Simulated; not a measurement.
# The puckered GeSe bilayer (AB) between two gates, part 2 of 3

How do the bands of the puckered GeSe bilayer (AB) follow a displacement field between two gates?

Plane-wave DFT, PBE-D3(BJ), built-in PAW.

So far. Step 2 (Relaxation): The lattice constant a goes from 4.260 to 4.316 Å.

### 3. Gated layer, displacement field 0, start network

The slab is cut off from its images along the normal. Two sheets of opposite charge stand for the gates, so the stack stays neutral in a displacement field; barriers ahead of the sheets keep electrons from leaking to them. The uncharged case sets the zero.

The cell differs from the one that the last finished run ended in (c 47.392 → 46.271 Å).

File input.yaml:

```yaml
crystal:
  lattice:
    - [4.3158742093, 0.0, 0.0]
    - [0.0, 3.9295509698, 0.0]
    - [0.0, 0.0, 46.2712786165]
  atoms:
    - { symbol: Ge, position: [0.0459451766, 0.0, 0.4127830605] }
    - { symbol: Se, position: [0.4524343102, 0.5, 0.4131501253] }
    - { symbol: Se, position: [0.9536181727, 0.0, 0.4668939084] }
    - { symbol: Ge, position: [0.5480023405, 0.5, 0.4677515193] }
    - { symbol: Ge, position: [0.0480023405, 0.5, 0.5322484807] }
    - { symbol: Se, position: [0.4536181727, 0.0, 0.5331060916] }
    - { symbol: Se, position: [0.9524343102, 0.5, 0.5868498747] }
    - { symbol: Ge, position: [0.5459451766, 0.0, 0.5872169395] }
  periodic: [true, true, false]
  symmetry: { detect: true }
kpoints:
  mp_grid: { grid: [18, 18, 1] }
  band_path:
    path:
      - [0, 0, 0]
      - [0.5, 0, 0]
      - [0.5, 0.5, 0]
      - [0, 0, 0]
      - [0, 0.5, 0]
      - [0.5, 0.5, 0]
    npoints: 16
hamiltonian:
  xc: pbe
  dispersion: d3bj
scf:
  occupations: { method: fermi_dirac, width: 0.02585 }
  convergence: { dr2_threshold: 1.0e-10 }
output:
  forces: true
  eigenvalues: true
  dos: { projected: true, e_range: [-3, 3], de: 0.01 }
  write_potential: true
  write_density: true
  volumetric_format: npy
  elf: true
external_charges:
  - { charge: 0, barrier: 10, axis: 3, height: 30.671, sigma: 0.25 }
  - { charge: 0, barrier: 10, axis: 3, height: 15.6, sigma: 0.25 }
```

The run is started by

```console
$ dft run input.yaml --threads 4 --pin off --max-ram 8192MiB --backend cpu --events-out ev --progress --plain --runs-dir out
```

Numbers of over 12 decimals in the logs are rounded to 6 here.

Log:

```text
[...]
Crystal: 8 atoms, lattice volume = 784.735 Å³
Basis set: ecut = 420 eV, 15341 PW (Γ), exchange–correlation on 60×54×640 points (8 copies of the dense FFT grid, shifted against one another)
Bands: 72, of which v1, the nominal top of the filled ones, is band 60 counted from 1 (59 counted from 0)
Symmetry: 2 space group operations
k-points: 100 of 324 (time reversal used)
[...]
SCF iter   1: F=—  HF=-39060.270952 eV  |F-HF|=—  |Δ(HF+E_count)|=         —  Δρ=1.05e-3  dr2=2.98e-2  ethr=1.77e-3  ⟨swp⟩=13.9  Hψ=40724  notcnv=0  defer=66
[...]
SCF iter  13: F=-39060.254384 eV  HF=-39060.254384 eV  |F-HF|=1.75e-10  |Δ(HF+E_count)|=  1.09e-10  Δρ=2.57e-8  dr2=1.40e-11  ethr=1.00e-12  ⟨swp⟩=7.7  Hψ=32060  notcnv=0
[...]
SCF 1 converged in 13 iterations: F = -39060.254384 eV  dr2 = 1.40e-11
[...]
NSCF: frozen V_eff on 81 k-points
SCF converged after 13 iterations
Free energy (F): -39060.254384 eV
[...]
Internal energy: -39060.254384 eV  (E = F + TS)
E sigma→0 (E₀):  -39060.254384 eV
Fermi energy:    -4.003187 eV
[...]
--- Forces (eV/Å), atoms and charges each counted from 1 ---
  atom   1  Ge    -0.00403260     0.00000000     0.00808125
  atom   2  Se     0.00413969     0.00000000     0.00848847
  atom   3  Se     0.00375132     0.00000000    -0.00345772
  atom   4  Ge    -0.00385847     0.00000000     0.00043755
  atom   5  Ge    -0.00385906     0.00000000    -0.00043905
  atom   6  Se     0.00375182     0.00000000     0.00345969
  atom   7  Se     0.00414039     0.00000000    -0.00849241
  atom   8  Ge    -0.00403334     0.00000000    -0.00808877
  external charge   1     0.00000000     0.00000000     0.01375766
  external charge   2     0.00000000     0.00000000    -0.01374646
  max |Σ_I F_I| component, the external charges' with the atoms': 2.53e-7 eV/Å
--- Band table (eV; the first three rows and the last of 100) ---
  k-point 0: bands = [... 56 lower, -6.3759, -6.1947, -5.1729, -5.0807, -3.3171, -1.9774, -1.7986, -1.7921, ... 8 higher]
  k-point 1: bands = [... 56 lower, -6.2969, -6.1456, -5.1690, -5.0815, -3.3159, -1.9197, -1.7489, -1.6914, ... 8 higher]
  k-point 2: bands = [... 56 lower, -6.1421, -6.0505, -5.1672, -5.0960, -3.3098, -1.8737, -1.6068, -1.4176, ... 8 higher]
  k-point 99: bands = [... 56 lower, -6.2824, -6.2824, -6.2718, -6.2718, -1.5843, -1.5843, -1.4209, -1.4209, ... 8 higher]
```

Wall time 2.4 min (4 threads of Intel Xeon 6975P-C (Granite Rapids), shared host); peak memory 4.7 GiB.

Numbers from this step:

| Property | Result |
| --- | --- |
| gap on the k-mesh | 1.178 eV |
| gap along the path | 1.153 eV |
| smallest direct gap along the path | 1.153 eV |
| gap, the smaller of path and mesh | 1.153 eV |
| potential beyond the upper barrier and gate, less the barrier, from the Fermi level | 4.003 eV |

Running mean over a fixed 2.7 Å (it still follows the layers) of the planar mean; beyond a gate it holds the 10 eV model barrier. The electron's electrostatic potential energy less the Fermi level by z:

z (Å), electron's electrostatic potential energy less the Fermi level (eV) and a bar from the least value:
```
        4       14.0 ##############################
        5       14.0 ##############################
        6       14.0 ##############################
        7       14.0 ##############################
        8       14.0 ##############################
        9       14.0 ##############################
       10       14.0 ##############################
       11       14.0 ##############################
       12       14.0 ##############################
       13       14.0 ##############################
       14       13.9 ##############################
       15       11.2 #########################
       16        7.5 ###################
       17        3.5 #############
       18       -0.8 ######
       19       -3.2 ##
       20       -4.2 
       21       -4.0 #
       22       -3.1 ##
       23       -2.0 ####
       24       -2.8 ###
       25       -3.6 #
       26       -4.4 
       27       -3.4 ##
       28       -1.8 ####
       29        2.4 ###########
       30        6.5 ##################
       31       10.2 ########################
       32       13.5 #############################
       33       14.0 ##############################
       34       14.0 ##############################
       35       14.0 ##############################
       36       14.0 ##############################
       37       14.0 ##############################
       38       14.0 ##############################
       39       14.0 ##############################
       40       14.0 ##############################
       41       14.0 ##############################
       42       14.0 ##############################
```

The density of states has structure finer than the step of the table below, so its rows give means over 0.2 eV, whole bins alone (the curve runs from -3 to 2.58 eV). Peaks (eV: height): -2.95: 8.19, -2.61: 10.6, -2.52: 9.47, -1.72: 8.42, -1.26: 9.49, 2.46: 8.51, 2.53: 9.21.

Density of states against energy, zero at the Fermi level of the run, which the smearing sets inside the gap; means over each step:

energy (eV), density of states (states/eV a cell) and a bar:
```
     -2.8        4.8 #################
     -2.6        8.5 ##############################
     -2.4        5.9 #####################
     -2.2        5.5 ####################
     -2.0        3.9 ##############
     -1.8        5.0 ##################
     -1.6        5.8 #####################
     -1.4        6.3 ######################
     -1.2        7.3 ##########################
     -1.0        2.8 ##########
     -0.8        1.2 ####
     -0.6        0.4 #
     -0.4        0.0 
     -0.2        0.0 
      0.0        0.0 
      0.2        0.0 
      0.4        0.0 
      0.6        0.5 ##
      0.8        5.5 ###################
      1.0        4.8 #################
      1.2        4.6 ################
      1.4        4.5 ################
      1.6        4.4 ###############
      1.8        5.3 ###################
      2.0        5.9 #####################
      2.2        6.0 #####################
      2.4        6.6 #######################
```

Projected DOS per atom over height of the atomic layer and energy from the Fermi level. Layers: GeSe GeSe GeSe GeSe from below.

Ten even steps from '_' (0.00 states/eV) to '@' (0.96 states/eV), each cell a mean:
```
@@####@@
########
########
**++++**
**====**
++****++
**####**
--------
________
________
________
________
________
........
********
%%%%%%%%
########
++++++++
**++++**
########
@@@@@@@@
##****##
```
Columns: height of the atomic layer (Å) from 19.1 to 27.2 (not evenly spaced); rows upwards: energy from the Fermi level (eV) from -2.98 to 2.57.

Electronic bands along the path, in eV, zero at the Fermi level of the run, which the smearing sets inside the gap:

```
  point  band 57  band 58  band 59  band 60  band 61  band 62  band 63  band 64
      Γ    -2.37    -2.19    -1.17    -1.08     0.69     2.03     2.20     2.21
halfway    -1.82    -1.57    -1.20    -1.15     0.96     1.22     1.68     2.19
      X    -1.18    -1.18    -0.89    -0.89     0.86     0.86     1.25     1.25
halfway    -2.18    -2.18    -1.70    -1.70     1.91     1.91     2.88     2.88
      S    -2.28    -2.28    -2.27    -2.27     2.42     2.42     2.58     2.58
halfway    -1.94    -1.93    -1.21    -0.98     0.87     1.15     1.73     1.87
      Γ    -2.37    -2.19    -1.17    -1.08     0.69     2.03     2.20     2.21
halfway    -1.77    -1.68    -1.29    -1.25     0.83     1.27     1.48     2.04
      Y    -1.66    -1.54    -1.53    -1.47     0.81     0.85     0.93     0.95
halfway    -2.38    -2.13    -2.08    -1.81     1.65     1.91     2.35     2.39
      S    -2.28    -2.28    -2.27    -2.27     2.42     2.42     2.58     2.58
```

ELF in the ca plane at fractional y = 0.000, with atoms of Ge and Se within 0.2 Å of it. It is the smooth field of the valence electrons, not physical close to the nuclei.

Ten even steps from '0' (0.00) to '9' (0.84), each cell a mean:
```
00000000000000013799742246884149961000000001
00000000000000001479876545787679830012211012
00000000000000000124665422478887511367764223
00000000000000000000111100246664103899987533
00000000000000000000000000012221017998789742
00000000000000000000000000000000028983279752
00000000000000000000112110000000027984378754
00000000000000000012333321124543104788887534
00000000000000000145543333478998401478875211
00000000000000001577620134789999830124432000
00000000000000013798610035896469951001110000
```
Columns run along c (16.0 Å, from fractional 0.24 to 0.59 of the cell), rows up along a (4.3 Å). Atoms in or near the plane, at fractional coordinates: Ge at (0.41, 0.05), Se at (0.47, 0.95), Se at (0.53, 0.45).

Electrostatic potential energy in the ca plane at fractional y = 0.000, with atoms of Ge and Se within 0.2 Å of it. With pseudopotentials it is smooth inside the atoms' cores, unlike the true potential.

Ten even steps from '0' (-31 eV) to '9' (10 eV), each cell a mean:
```
99999999999998777776300015513441467777777777
99999999999998777776642356521322577777777766
99999999999998777777766666653235677766666654
99999999999998777777777777766666777643246640
99999999999998777777777777777777776412214520
99999999999998777777777777777777776324422530
99999999999998777777766667777777776324423552
99999999999998777776654566777777776521125665
99999999999998777776410035665556777665566776
99999999999998777765200004541113677776677777
99999999999998777765100003513431577777777777
```
Columns run along c (16.0 Å, from fractional 0.24 to 0.59 of the cell; values clipped at the 3rd and 97th percentile), rows up along a (4.3 Å). Atoms in or near the plane, at fractional coordinates: Ge at (0.41, 0.05), Se at (0.47, 0.95), Se at (0.53, 0.45).

Valence density in the ca plane at fractional y = 0.000, with atoms of Ge and Se within 0.2 Å of it. It is the smooth field of the valence electrons, not physical close to the nuclei.

Ten steps, logarithmic in the rise over the least value, from '0' (0 e/Å³) to '9' (39 e/Å³), each cell a mean:
```
00000000000000000000135421137984100000000000
00000000000000000000111111124652100000000000
00000000000000000000000000011221000000000001
00000000000000000000000000000100000112211112
00000000000000000000000000000000000135532125
00000000000000000000000000000000000259952114
00000000000000000000000000000000000247852111
00000000000000000000001100000000000123321000
00000000000000000000123210001111000011110000
00000000000000000000258731113332100000000000
00000000000000000001269841126873100000000000
```
Columns run along c (16.0 Å, from fractional 0.24 to 0.59 of the cell), rows up along a (4.3 Å). Atoms in or near the plane, at fractional coordinates: Ge at (0.41, 0.05), Se at (0.47, 0.95), Se at (0.53, 0.45).

The gap, the smaller of path and mesh, is 1.153 eV.

### 4. Gated layer, displacement field 0.905 V/nm

input.yaml, as its differences from that of step 3:

```diff
@@ -36,3 +36,2 @@
   eigenvalues: true
-  dos: { projected: true, e_range: [-3, 3], de: 0.01 }
   write_potential: true
@@ -40,5 +39,6 @@
   volumetric_format: npy
-  elf: true
 external_charges:
   - { charge: 0, barrier: 10, axis: 3, height: 30.671, sigma: 0.25 }
+  - { charge: -0.00848, axis: 3, height: 32.171, sigma: 0.5 }
   - { charge: 0, barrier: 10, axis: 3, height: 15.6, sigma: 0.25 }
+  - { charge: 0.00848, axis: 3, height: 14.1, sigma: 0.5 }
```

Log:

```text
[...]
Crystal: 8 atoms, lattice volume = 784.735 Å³
Basis set: ecut = 420 eV, 15341 PW (Γ), exchange–correlation on 60×54×640 points (8 copies of the dense FFT grid, shifted against one another)
Bands: 72, of which v1, the nominal top of the filled ones, is band 60 counted from 1 (59 counted from 0)
Symmetry: 2 space group operations
k-points: 100 of 324 (time reversal used)
[...]
SCF iter  15: F=-39060.251546 eV  HF=-39060.251546 eV  |F-HF|=2.91e-10  |Δ(HF+E_count)|=  2.91e-10  Δρ=2.74e-8  dr2=3.98e-11  ethr=1.00e-12  ⟨swp⟩=6.9  Hψ=34594  notcnv=0
[...]
SCF 1 converged in 15 iterations: F = -39060.251546 eV  dr2 = 3.98e-11
[...]
SCF converged after 15 iterations
Free energy (F): -39060.251546 eV
[...]
Internal energy: -39060.251546 eV  (E = F + TS)
E sigma→0 (E₀):  -39060.251546 eV
Fermi energy:    -4.002202 eV
[...]
--- Forces (eV/Å), atoms and charges each counted from 1 ---
  atom   1  Ge    -0.00466849     0.00000000     0.02228026
  atom   2  Se     0.00027220     0.00000000    -0.00655917
  atom   3  Se     0.00689686     0.00000000    -0.01961185
  atom   4  Ge    -0.00182022     0.00000000     0.01801785
  atom   5  Ge    -0.00588521     0.00000000     0.01684028
  atom   6  Se     0.00058487     0.00000000    -0.01296360
  atom   7  Se     0.00799460     0.00000000    -0.02314057
  atom   8  Ge    -0.00337472     0.00000000     0.00658161
  external charge   1     0.00000000     0.00000000     0.01305109
  external charge   2     0.00000000     0.00000000    -0.00038391
  external charge   3     0.00000000     0.00000000    -0.01449565
  external charge   4     0.00000000     0.00000000     0.00038330
  max |Σ_I F_I| component, the external charges' with the atoms': 3.67e-7 eV/Å
--- Band table (eV; the first three rows and the last of 100) ---
  k-point 0: bands = [... 56 lower, -6.3618, -6.1935, -5.1782, -5.0763, -3.3183, -1.9792, -1.8049, -1.7853, ... 8 higher]
  k-point 1: bands = [... 56 lower, -6.2987, -6.1437, -5.1743, -5.0770, -3.3171, -1.9207, -1.7520, -1.6888, ... 8 higher]
  k-point 2: bands = [... 56 lower, -6.1464, -6.0471, -5.1730, -5.0909, -3.3110, -1.8741, -1.6083, -1.4217, ... 8 higher]
  k-point 99: bands = [... 56 lower, -6.3036, -6.2945, -6.2621, -6.2500, -1.6021, -1.5675, -1.4503, -1.3926, ... 8 higher]
```

It took 2.7 min on 4 threads; peak memory 3.9 GiB.

This step gave:

- gap on the k-mesh: 1.155 eV
- gap along the path: 1.144 eV
- smallest direct gap along the path: 1.144 eV
- gap, the smaller of path and mesh: 1.144 eV
- potential beyond the upper barrier and gate, less the barrier, from the Fermi level: 4.362 eV

The electronic bands at the labelled points (eV, zero at the Fermi level of the run, which the smearing sets inside the gap):

```
  point  band 57  band 58  band 59  band 60  band 61  band 62  band 63  band 64
      Γ    -2.36    -2.19    -1.18    -1.07     0.68     2.02     2.20     2.22
halfway    -1.82    -1.57    -1.20    -1.15     0.96     1.21     1.68     2.18
      X    -1.19    -1.18    -0.90    -0.87     0.86     0.86     1.24     1.26
halfway    -2.19    -2.18    -1.71    -1.70     1.90     1.92     2.87     2.89
      S    -2.30    -2.29    -2.26    -2.25     2.40     2.43     2.55     2.61
halfway    -1.95    -1.92    -1.22    -0.98     0.87     1.14     1.73     1.87
      Γ    -2.36    -2.19    -1.18    -1.07     0.68     2.02     2.20     2.22
halfway    -1.77    -1.68    -1.30    -1.25     0.83     1.27     1.48     2.04
      Y    -1.66    -1.55    -1.53    -1.46     0.80     0.84     0.93     0.95
halfway    -2.38    -2.14    -2.07    -1.81     1.65     1.91     2.34     2.39
      S    -2.30    -2.29    -2.26    -2.25     2.40     2.43     2.55     2.61
```

The gap, the smaller of path and mesh, is 1.144 eV.

### 5. Gated layer, displacement field 1.81 V/nm

input.yaml, as its differences from that of step 4:

```diff
@@ -41,4 +41,4 @@
   - { charge: 0, barrier: 10, axis: 3, height: 30.671, sigma: 0.25 }
-  - { charge: -0.00848, axis: 3, height: 32.171, sigma: 0.5 }
+  - { charge: -0.016959, axis: 3, height: 32.171, sigma: 0.5 }
   - { charge: 0, barrier: 10, axis: 3, height: 15.6, sigma: 0.25 }
-  - { charge: 0.00848, axis: 3, height: 14.1, sigma: 0.5 }
+  - { charge: 0.016959, axis: 3, height: 14.1, sigma: 0.5 }
```

Log:

```text
[...]
Crystal: 8 atoms, lattice volume = 784.735 Å³
Basis set: ecut = 420 eV, 15341 PW (Γ), exchange–correlation on 60×54×640 points (8 copies of the dense FFT grid, shifted against one another)
Bands: 72, of which v1, the nominal top of the filled ones, is band 60 counted from 1 (59 counted from 0)
Symmetry: 2 space group operations
k-points: 100 of 324 (time reversal used)
[...]
--- Band table (eV; the first three rows and the last of 100) ---
  k-point 0: bands = [... 56 lower, -6.3434, -6.1901, -5.1917, -5.0654, -3.3221, -1.9846, -1.8130, -1.7760, ... 8 higher]
  k-point 1: bands = [... 56 lower, -6.3033, -6.1384, -5.1879, -5.0660, -3.3209, -1.9237, -1.7601, -1.6823, ... 8 higher]
  k-point 2: bands = [... 56 lower, -6.1578, -6.0386, -5.1870, -5.0791, -3.3147, -1.8752, -1.6127, -1.4332, ... 8 higher]
  k-point 99: bands = [... 56 lower, -6.3256, -6.3180, -6.2427, -6.2291, -1.6211, -1.5518, -1.4807, -1.3656, ... 8 higher]
[key lines of the parts left out:]
SCF converged after 15 iterations
Free energy (F): -39060.243035 eV
Fermi energy:    -4.000773 eV
```

It took 2.7 min on 4 threads; peak memory 3.9 GiB; 11 min of CPU time.

The gap, the smaller of path and mesh, is 1.118 eV.

### 6. Gated layer, displacement field 2.71 V/nm

input.yaml, as its differences from that of step 5:

```diff
@@ -41,4 +41,4 @@
   - { charge: 0, barrier: 10, axis: 3, height: 30.671, sigma: 0.25 }
-  - { charge: -0.016959, axis: 3, height: 32.171, sigma: 0.5 }
+  - { charge: -0.025439, axis: 3, height: 32.171, sigma: 0.5 }
   - { charge: 0, barrier: 10, axis: 3, height: 15.6, sigma: 0.25 }
-  - { charge: 0.016959, axis: 3, height: 14.1, sigma: 0.5 }
+  - { charge: 0.025439, axis: 3, height: 14.1, sigma: 0.5 }
```

Log:

```text
[...]
Crystal: 8 atoms, lattice volume = 784.735 Å³
Basis set: ecut = 420 eV, 15341 PW (Γ), exchange–correlation on 60×54×640 points (8 copies of the dense FFT grid, shifted against one another)
Bands: 72, of which v1, the nominal top of the filled ones, is band 60 counted from 1 (59 counted from 0)
Symmetry: 2 space group operations
k-points: 100 of 324 (time reversal used)
[...]
--- Band table (eV; the first three rows and the last of 100) ---
  k-point 0: bands = [... 56 lower, -6.3256, -6.1847, -5.2102, -5.0514, -3.3284, -1.9934, -1.8206, -1.7666, ... 8 higher]
  k-point 1: bands = [... 56 lower, -6.3091, -6.1305, -5.2063, -5.0519, -3.3272, -1.9289, -1.7707, -1.6743, ... 8 higher]
  k-point 2: bands = [... 56 lower, -6.1739, -6.0274, -5.2053, -5.0645, -3.3209, -1.8772, -1.6199, -1.4502, ... 8 higher]
  k-point 99: bands = [... 56 lower, -6.3484, -6.3422, -6.2241, -6.2090, -1.6411, -1.5373, -1.5123, -1.3397, ... 8 higher]
[key lines of the parts left out:]
SCF converged after 16 iterations
Free energy (F): -39060.228848 eV
Fermi energy:    -4.000515 eV
```

Wall time 2.7 min (4 threads); peak memory 3.9 GiB.

The gap, the smaller of path and mesh, is 1.083 eV.

[end of part 2 of 3]

[Logs are printed without paths, hosts, clocks, repeated set-up lines and the standing remarks that a program may print on its own settings, such as how far it seeks lower states.]

[Hosts, paths, dates, database ids (printed as entryN), source tags and the programs' standing remarks are cut or masked in the printed files.]

[Maps of the electrostatic potential energy from the program leave out the sawtooth potential of an applied field or a dipole correction, so their vacuum need not be flat; planar profiles and work functions include it.]
